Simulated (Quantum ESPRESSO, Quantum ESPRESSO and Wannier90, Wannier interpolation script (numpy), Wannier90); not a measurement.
## 2H NiSSe monolayer: intrinsic spin Hall effect

How well does 2H NiSSe monolayer turn a charge current into a spin current?

Calculated with Quantum ESPRESSO and Wannier90; PBE, plane waves, spinors with spin–orbit coupling; Wannier interpolation.

### Step 1. The starting structure

The cell holds 3 atoms: 1 Ni, 1 S and 1 Se. Cell: a = 3.013 Å, b = 3.013 Å, c = 16.060 Å, α = 90.0°, β = 90.0°, γ = 120.0°. own sheet built from covalent radii, 13 A of vacuum; start for a relaxation. Vacuum lies along c.

 

### Step 2. Coarse relaxation

The built sheet is only a guess, so atoms and in-plane cell are relaxed first, cheaply: no spin–orbit coupling and a coarse mesh. The height of the cell is held.

relax.in

```
&control
  calculation = 'vc-relax', prefix = 'w', outdir = './tmp', pseudo_dir = './pseudo', forc_conv_thr = 2e-03, etot_conv_thr = 1e-5, nstep = 45
/
&system
  ibrav = 0, nat = 3, ntyp = 3
  ecutwfc = 88
  occupations = 'smearing', smearing = 'fd', degauss = 0.003675
/
&electrons
  conv_thr = 1e-09, mixing_beta = 0.4, electron_maxstep = 100
/
&ions
/
&cell
  cell_dofree = '2Dxy', press_conv_thr = 2.0
/
CELL_PARAMETERS angstrom
 3.0130100000 0.0000000000 0.0000000000
 -1.5065050000 2.6093430000 0.0000000000
 0.0000000000 0.0000000000 16.0600000000
ATOMIC_SPECIES
 Ni 1.0 Ni.upf
 S 1.0 S.upf
 Se 1.0 Se.upf
ATOMIC_POSITIONS crystal
 Ni 0.0000000000 0.0000000000 0.5046240800
 S 0.3333333300 0.6666666700 0.5929099200
 Se 0.3333333300 0.6666666700 0.4024660000
K_POINTS automatic
 6 6 1 0 0 0
```

Command:

```console
$ OMP_NUM_THREADS=1 mpirun -n 4 pw.x -nk 4 -in relax.in > relax.out
```

Output:

```text
[excerpt: banner, timings and solver notes left out]
Program PWSCF v.7.5 starts
     bravais-lattice index     =            0
     lattice parameter (alat)  =       5.6938  a.u.
     unit-cell volume          =     852.0673 (a.u.)^3
     number of atoms/cell      =            3
     number of atomic types    =            3
     number of electrons       =        40.00
     number of Kohn-Sham states=           24
[...]
Called by electrons:
     Called by c_bands:
     Called by *egterg:
     Called by h_psi:
                                        0.00s GPU  (    1161 calls)
     General routines
     Parallel routines
=------------------------------------------------------------------------------=
   JOB DONE.
=------------------------------------------------------------------------------=
=------------------------------------------------------------------------------=
   JOB DONE.
=------------------------------------------------------------------------------=
[key lines of the parts left out:]
!    total energy              =    -600.12698820 Ry
the Fermi energy is     0.8383 ev
convergence has been achieved in  15 iterations
```

It took 2.8 min on 4 MPI ranks of Arm Neoverse V1, shared host; 11 min of CPU time.

Over 13 geometries the lattice constant goes from 3.013 to 3.211 Å and the thickness between the outer atoms from 3.06 to 2.81 Å; the total force ends at 0.0067 eV/Å.

### Step 3. Relaxation

A finer mesh and a tighter force limit carry the relaxation on; a new start also renews the basis for the changed cell.

relax.in

```
&control
  calculation = 'vc-relax', prefix = 'w', outdir = './tmp', pseudo_dir = './pseudo', forc_conv_thr = 4e-04, etot_conv_thr = 1e-5, nstep = 45
/
&system
  ibrav = 0, nat = 3, ntyp = 3
  ecutwfc = 88
  occupations = 'smearing', smearing = 'fd', degauss = 0.003675
/
&electrons
  conv_thr = 1e-09, mixing_beta = 0.4, electron_maxstep = 100
/
&ions
/
&cell
  cell_dofree = '2Dxy', press_conv_thr = 0.5
/
CELL_PARAMETERS angstrom
 3.2113757515 0.0000000000 0.0000000000
 -1.6056878758 2.7811329819 0.0000000000
 0.0000000000 0.0000000000 16.0600000000
ATOMIC_SPECIES
 Ni 1.0 Ni.upf
 S 1.0 S.upf
 Se 1.0 Se.upf
ATOMIC_POSITIONS crystal
 Ni 0.0000000000 0.0000000000 0.5070910059
 S 0.3333333333 0.6666666667 0.5839383790
 Se 0.3333333333 0.6666666667 0.4089706151
K_POINTS automatic
 8 8 1 0 0 0
```

Output:

```text
[excerpt: banner, timings and solver notes left out]
[banner, memory and clock lines left out]
     bravais-lattice index     =            0
     lattice parameter (alat)  =       6.0686  a.u.
     unit-cell volume          =     967.9547 (a.u.)^3
     number of atoms/cell      =            3
     number of atomic types    =            3
     number of electrons       =        40.00
     number of Kohn-Sham states=           24
[...]
total   stress  (Ry/bohr**3)                   (kbar)     P=        3.53
   0.00004194   0.00000000   0.00000000            6.17        0.00        0.00
   0.00000000   0.00004194  -0.00000000            0.00        6.17       -0.00
   0.00000000   0.00000000  -0.00001188            0.00        0.00       -1.75
     XML data file, charge density, pseudopotentials, collected wavefunctions
                                        0.00s GPU  (    1908 calls)
                                        0.00s GPU  (    1908 calls)
[key lines of the parts left out:]
!    total energy              =    -600.13360981 Ry
the Fermi energy is     0.5930 ev
convergence has been achieved in  16 iterations
```

It took 5 min on 4 MPI ranks.

Over 14 geometries the lattice constant goes from 3.211 to 3.338 Å and the thickness between the outer atoms from 2.81 to 2.62 Å; the total force ends at 0.012 eV/Å.

### Step 4. Self-consistent run

A spin Hall current needs spin–orbit coupling here, so the states are spinors from the start. The run fixes the density and the energy scale for the windows of the Wannier step.

scf.in

```
&control
  calculation = 'scf', prefix = 'w', outdir = './tmp', pseudo_dir = './pseudo'
/
&system
  ibrav = 0, nat = 3, ntyp = 3
  ecutwfc = 83
  occupations = 'smearing', smearing = 'fd', degauss = 0.003675
  nbnd = 49
  noncolin = .true., lspinorb = .true.
/
&electrons
  conv_thr = 1e-09, mixing_beta = 0.4, mixing_mode = 'plain', electron_maxstep = 100
/
CELL_PARAMETERS angstrom
 3.33810570 0.00000000 0.00000000
 -1.66905285 2.89088434 0.00000000
 0.00000000 0.00000000 16.06000000
ATOMIC_SPECIES
 Ni 1.0 Ni.upf
 S 1.0 S.upf
 Se 1.0 Se.upf
ATOMIC_POSITIONS crystal
 Ni 0.00000000 0.00000000 0.50657663
 S 0.33333333 0.66666667 0.57822492
 Se 0.33333333 0.66666667 0.41519845
K_POINTS automatic
 7 7 1 0 0 0
```

Command:

```console
$ OMP_NUM_THREADS=1 mpirun -n 4 pw.x -nk 4 -in scf.in > scf.out
```

Output:

```text
[excerpt: banner, timings and solver notes left out]
[banner, memory and clock lines left out]
     bravais-lattice index     =            0
     lattice parameter (alat)  =       6.3081  a.u.
     unit-cell volume          =    1045.8585 (a.u.)^3
     number of atoms/cell      =            3
     number of atomic types    =            3
     number of electrons       =        40.00
     number of Kohn-Sham states=           49
     kinetic-energy cutoff     =      83.0000  Ry
     charge density cutoff     =     332.0000  Ry
     scf convergence threshold =      1.0E-09
     mixing beta               =       0.4000
     number of iterations used =            8  plain     mixing
     Exchange-correlation= PBE
                           (   1   4   3   4   0   0   0)
     Non magnetic calculation with spin-orbit
     celldm(1)=   6.308106  celldm(2)=   0.000000  celldm(3)=   0.000000
     celldm(4)=   0.000000  celldm(5)=   0.000000  celldm(6)=   0.000000
     crystal axes: (cart. coord. in units of alat)
               a(1) = (   1.000000   0.000000   0.000000 )
               a(2) = (  -0.500000   0.866025   0.000000 )
               a(3) = (   0.000000   0.000000   4.811112 )
     reciprocal axes: (cart. coord. in units 2 pi/alat)
               b(1) = (  1.000000  0.577350 -0.000000 )
               b(2) = (  0.000000  1.154701  0.000000 )
               b(3) = (  0.000000 -0.000000  0.207852 )
     PseudoPot. # 1 for Ni read from file:
     ./pseudo/Ni.upf
     Pseudo is Norm-conserving + core correction, Zval = 18.0
     Generated using ONCVPSP code by D. R. Hamann
     PseudoPot. # 2 for S  read from file:
     ./pseudo/S.upf
     Pseudo is Norm-conserving + core correction, Zval =  6.0
     Generated using ONCVPSP code by D. R. Hamann
     PseudoPot. # 3 for Se read from file:
     ./pseudo/Se.upf
     Pseudo is Norm-conserving + core correction, Zval = 16.0
     Generated using ONCVPSP code by D. R. Hamann
     atomic species   valence    mass     pseudopotential
     Ni               18.00     1.00000     Ni( 1.00)
     S                 6.00     1.00000     S ( 1.00)
     Se               16.00     1.00000     Se( 1.00)
      6 Sym. Ops. (no inversion) found
   Cartesian axes
     site n.     atom                  positions (alat units)
         1        Ni     tau(   1) = (   0.0000000   0.0000000   2.4371968  )
[... cut ...]
     1.5259   1.5427   1.6524   1.6575   4.8141   4.8278   5.9670   5.9674
     7.2229
          k = 0.1429 0.2474 0.0000 ( 13325 PWs)   bands (ev):
  -103.2421-103.2421 -65.1257 -65.1256 -63.0327 -63.0326 -62.7690 -62.7689
   -48.5273 -48.5273 -48.4746 -48.4746 -47.6367 -47.6367 -47.6139 -47.6139
   -47.5682 -47.5682 -14.4500 -14.4474 -12.3801 -12.3790  -5.0439  -5.0088
    -4.4735  -4.4461  -3.4227  -3.4082  -3.0963  -3.0334  -2.7437  -2.6736
    -1.7594  -1.7361  -0.6538  -0.6219  -0.2769  -0.2555   0.0206   0.0649
     0.5875   0.6416   1.5225   1.5348   5.5584   5.5642   6.2572   6.2673
     6.9645
          k = 0.1429 0.4124 0.0000 ( 13367 PWs)   bands (ev):
  -103.2421-103.2421 -65.1264 -65.1263 -63.0332 -63.0331 -62.7706 -62.7703
   -48.5272 -48.5272 -48.4742 -48.4741 -47.6364 -47.6364 -47.6140 -47.6139
   -47.5676 -47.5675 -13.8572 -13.8527 -11.9080 -11.9069  -5.5841  -5.5654
    -4.3993  -4.3894  -4.0630  -4.0384  -3.3919  -3.3641  -2.9187  -2.8463
    -1.9883  -1.9229  -1.3853  -1.3329  -1.0386  -0.9895  -0.4651  -0.3705
     0.8950   0.9282   1.5461   1.5526   5.5871   5.6108   7.1408   7.1539
     7.2917
          k = 0.1429 0.5774 0.0000 ( 13330 PWs)   bands (ev):
  -103.2420-103.2420 -65.1266 -65.1264 -63.0334 -63.0332 -62.7712 -62.7708
   -48.5272 -48.5271 -48.4740 -48.4739 -47.6363 -47.6363 -47.6140 -47.6139
   -47.5672 -47.5672 -13.5441 -13.5383 -11.6602 -11.6591  -6.0710  -6.0570
    -4.5523  -4.5421  -4.1435  -4.1250  -3.4899  -3.4688  -3.0108  -2.9161
    -1.9901  -1.8676  -1.6393  -1.5327  -1.3947  -1.3165  -0.5869  -0.4492
     0.9491   0.9662   1.7583   1.7797   4.9810   4.9984   7.0418   7.0588
     8.0946
          k = 0.2857 0.4949 0.0000 ( 13363 PWs)   bands (ev):
  -103.2420-103.2420 -65.1268 -65.1266 -63.0335 -63.0333 -62.7715 -62.7710
   -48.5271 -48.5271 -48.4739 -48.4739 -47.6362 -47.6362 -47.6140 -47.6139
   -47.5672 -47.5671 -13.4813 -13.4727 -11.6039 -11.6022  -5.5742  -5.5360
    -4.5471  -4.5392  -4.2798  -4.1990  -4.0368  -4.0093  -3.3043  -3.1934
    -1.9706  -1.9260  -1.7271  -1.6504  -1.4906  -1.4261  -0.4841  -0.3387
     0.4536   0.4696   1.8176   1.8417   5.5407   5.5579   6.6940   6.7184
     8.5377
     the Fermi energy is     0.5966 ev
!    total energy              =    -600.04232210 Ry
     estimated scf accuracy    <          4.7E-10 Ry
     smearing contrib. (-TS)   =      -0.00114856 Ry
     internal energy E=F+TS    =    -600.04117354 Ry
     The total energy is F=E-TS. E is the sum of the following terms:
     one-electron contribution =   -2119.74229129 Ry
     hartree contribution      =    1059.15908892 Ry
     xc contribution           =     -97.55860635 Ry
     ewald contribution        =     558.10063518 Ry
     convergence has been achieved in  13 iterations
     XML data file, charge density, pseudopotentials, collected wavefunctions
                                        0.00s GPU  (     144 calls)
                                        0.00s GPU  (     144 calls)
```

It took 72 s on 4 MPI ranks.

Numbers from this step:

| Quantity | Value |
| --- | --- |
| Fermi energy | 0.5966 eV |

The run, held to time reversal, converged; its Fermi energy lies at 0.60 eV on this program's zero.

### Step 5. Reference path

A path that lies mostly off the mesh serves as the test of the interpolation.

bands.in

```
&control
  calculation = 'bands', prefix = 'w', outdir = './tmp', pseudo_dir = './pseudo', verbosity = 'low'
/
&system
  ibrav = 0, nat = 3, ntyp = 3
  ecutwfc = 83
  occupations = 'smearing', smearing = 'fd', degauss = 0.003675
  nbnd = 49
  noncolin = .true., lspinorb = .true.
/
&electrons
  conv_thr = 1e-09, mixing_beta = 0.4, mixing_mode = 'plain', electron_maxstep = 100, diago_full_acc = .true.
/
CELL_PARAMETERS angstrom
 3.33810570 0.00000000 0.00000000
 -1.66905285 2.89088434 0.00000000
 0.00000000 0.00000000 16.06000000
ATOMIC_SPECIES
 Ni 1.0 Ni.upf
 S 1.0 S.upf
 Se 1.0 Se.upf
ATOMIC_POSITIONS crystal
 Ni 0.00000000 0.00000000 0.50657663
 S 0.33333333 0.66666667 0.57822492
 Se 0.33333333 0.66666667 0.41519845
K_POINTS crystal_b
4
 0.00000000 0.00000000 0.00000000 10
 0.50000000 -0.00000000 0.00000000 10
 0.33333333 0.33333333 0.00000000 10
 0.00000000 0.00000000 0.00000000 10
```

Command:

```console
$ OMP_NUM_THREADS=1 mpirun -n 4 pw.x -nk 4 -in bands.in > bands.out
```

Output:

```text
[excerpt: banner, timings and solver notes left out]
[banner, memory and clock lines left out]
     bravais-lattice index     =            0
     lattice parameter (alat)  =       6.3081  a.u.
     unit-cell volume          =    1045.8585 (a.u.)^3
     number of atoms/cell      =            3
     number of atomic types    =            3
     number of electrons       =        40.00
     number of Kohn-Sham states=           49
     kinetic-energy cutoff     =      83.0000  Ry
     charge density cutoff     =     332.0000  Ry
     Exchange-correlation= PBE
[...]
-103.2423-103.2423 -65.1250 -65.1250 -63.0321 -63.0321 -62.7671 -62.7671
   -48.5276 -48.5276 -48.4752 -48.4752 -47.6372 -47.6372 -47.6139 -47.6139
   -47.5692 -47.5692 -15.0727 -15.0727 -12.8806 -12.8806  -5.5316  -5.5316
    -3.4244  -3.4244  -3.3829  -3.3829  -2.4840  -2.4840  -2.3757  -2.3757
    -1.5471  -1.5471  -0.3470  -0.3470   1.3578   1.3578   1.3601   1.3601
     1.5538   1.5538   1.8503   1.8503   4.5168   4.5168   5.2740   5.2740
     5.3625
     XML data file, pseudopotentials, collected wavefunctions
                                        0.00s GPU  (     706 calls)
                                        0.00s GPU  (     706 calls)
```

It took 4 min on 4 MPI ranks.

### Step 6. Non-self-consistent run

This interface needs every point of a uniform mesh, without symmetry, and many empty states for the outer window.

nscf.in

```
&control
  calculation = 'nscf', prefix = 'w', outdir = './tmp', pseudo_dir = './pseudo', verbosity = 'low'
/
&system
  ibrav = 0, nat = 3, ntyp = 3
  ecutwfc = 83
  occupations = 'smearing', smearing = 'fd', degauss = 0.003675
  nbnd = 112
  noncolin = .true., lspinorb = .true.
  nosym = .true., noinv = .true.
/
&electrons
  conv_thr = 1e-09, mixing_beta = 0.4, mixing_mode = 'plain', electron_maxstep = 100, diago_full_acc = .true.
/
CELL_PARAMETERS angstrom
 3.33810570 0.00000000 0.00000000
 -1.66905285 2.89088434 0.00000000
 0.00000000 0.00000000 16.06000000
ATOMIC_SPECIES
 Ni 1.0 Ni.upf
 S 1.0 S.upf
 Se 1.0 Se.upf
ATOMIC_POSITIONS crystal
 Ni 0.00000000 0.00000000 0.50657663
 S 0.33333333 0.66666667 0.57822492
 Se 0.33333333 0.66666667 0.41519845
K_POINTS crystal
25
 0.0000000000 0.0000000000 0.0000000000 0.04000000
 0.0000000000 0.2000000000 0.0000000000 0.04000000
 0.0000000000 0.4000000000 0.0000000000 0.04000000
 ... (the rest of the uniform mesh)
```

Command:

```console
$ OMP_NUM_THREADS=1 mpirun -n 4 pw.x -nk 4 -in nscf.in > nscf.out
```

Output:

```text
[excerpt: banner, timings and solver notes left out]
[banner, memory and clock lines left out]
     bravais-lattice index     =            0
     lattice parameter (alat)  =       6.3081  a.u.
     unit-cell volume          =    1045.8585 (a.u.)^3
     number of atoms/cell      =            3
     number of atomic types    =            3
     number of electrons       =        40.00
     number of Kohn-Sham states=          112
     kinetic-energy cutoff     =      83.0000  Ry
     charge density cutoff     =     332.0000  Ry
[...]
14.2694  14.2715  14.4074  14.4164  14.7129  14.7156  15.4502  15.4513
    15.6603  15.6671  15.7792  15.7871  15.8746  15.8892  16.2374  16.2508
    17.5131  17.5566  17.9067  17.9214  18.3436  18.3490  18.5875  18.6082
    18.9150  18.9192  19.4569  19.4685  19.9614  19.9645  20.5137  20.5278
    21.1697  21.1871  21.7289  21.7337  22.3982  22.4105  22.8012  22.8138
     the Fermi energy is     0.6103 ev
     (compare with:     0.5966 eV, computed in scf)
     XML data file, pseudopotentials, collected wavefunctions
                                        0.00s GPU  (     469 calls)
                                        0.00s GPU  (     469 calls)
```

Run time: 9.8 min. Hardware: 4 MPI ranks.

### Step 7. The interface to Wannier90

Overlaps between neighbouring points give spreads and the position operator; the spin matrices serve the spin current.

pw2wan.in

```
&inputpp
  outdir = './tmp', prefix = 'w', seedname = 'w'
  write_mmn = .true., write_amn = .true., write_spn = .true., spn_formatted = .true.
/
```

Command:

```console
$ OMP_NUM_THREADS=1 mpirun -n 4 pw2wannier90.x -in pw2wan.in > pw2wannier90.out
```

Output:

```text
[excerpt: banner, timings and solver notes left out]
[banner, memory and clock lines left out]
     Reading nscf_save data
     ./tmp/w.save/
     IMPORTANT: XC functional enforced from input :
     Exchange-correlation= PBE
                           (   1   4   3   4   0   0   0)
     Any further DFT definition will be discarded
     Please, verify this is what you really want
     Reading collected, re-writing distributed wavefunctions
      Spin CASE ( non-collinear )
  Wannier mode is: standalone
  -----------------
  *** Reading nnkp
  -----------------
[...]
0.000000    0.000000    2.437213  2  1  1    1.000000
[... cut ...]
  *** Compute  A projections
  Number of local k points =       25
  AMN calculated
  ---------------
  *** Compute  M
  ---------------
  Number of local k points =       25
  MMN calculated
  ------------------
  *** Compute  Spin
  ------------------
  Number of local k points =       25
  SPIN calculated
  *** Orbital terms are not computed
  *** SHC terms are not computed
  ----------------
  *** Write bands
  ----------------
  *** Plot info is not printed
  *** Parity info is not printed
  ------------
  *** Stop pp
  ------------
     Internal routines:
     Internal routines:
```

The job ended after 61 s (4 MPI ranks).

[end of part 1 of 3]

[Logs and program files are shortened in this print: banners, set-up blocks, solver, clock and traceback lines can be left out without a mark of their own.]

[Logs are printed without paths, hosts, clocks, repeated set-up lines and the standing remarks that a program may print on its own settings, such as how far it seeks lower states.]

[Hosts, paths, dates, database ids (printed as entryN), source tags and the programs' standing remarks are cut or masked in the printed files.]

[Where a cell is said to come from a database of computed structures, the database is the Materials Project.]

[Lattice constants of own cells that a recipe calls measured were typed without a cited source.]
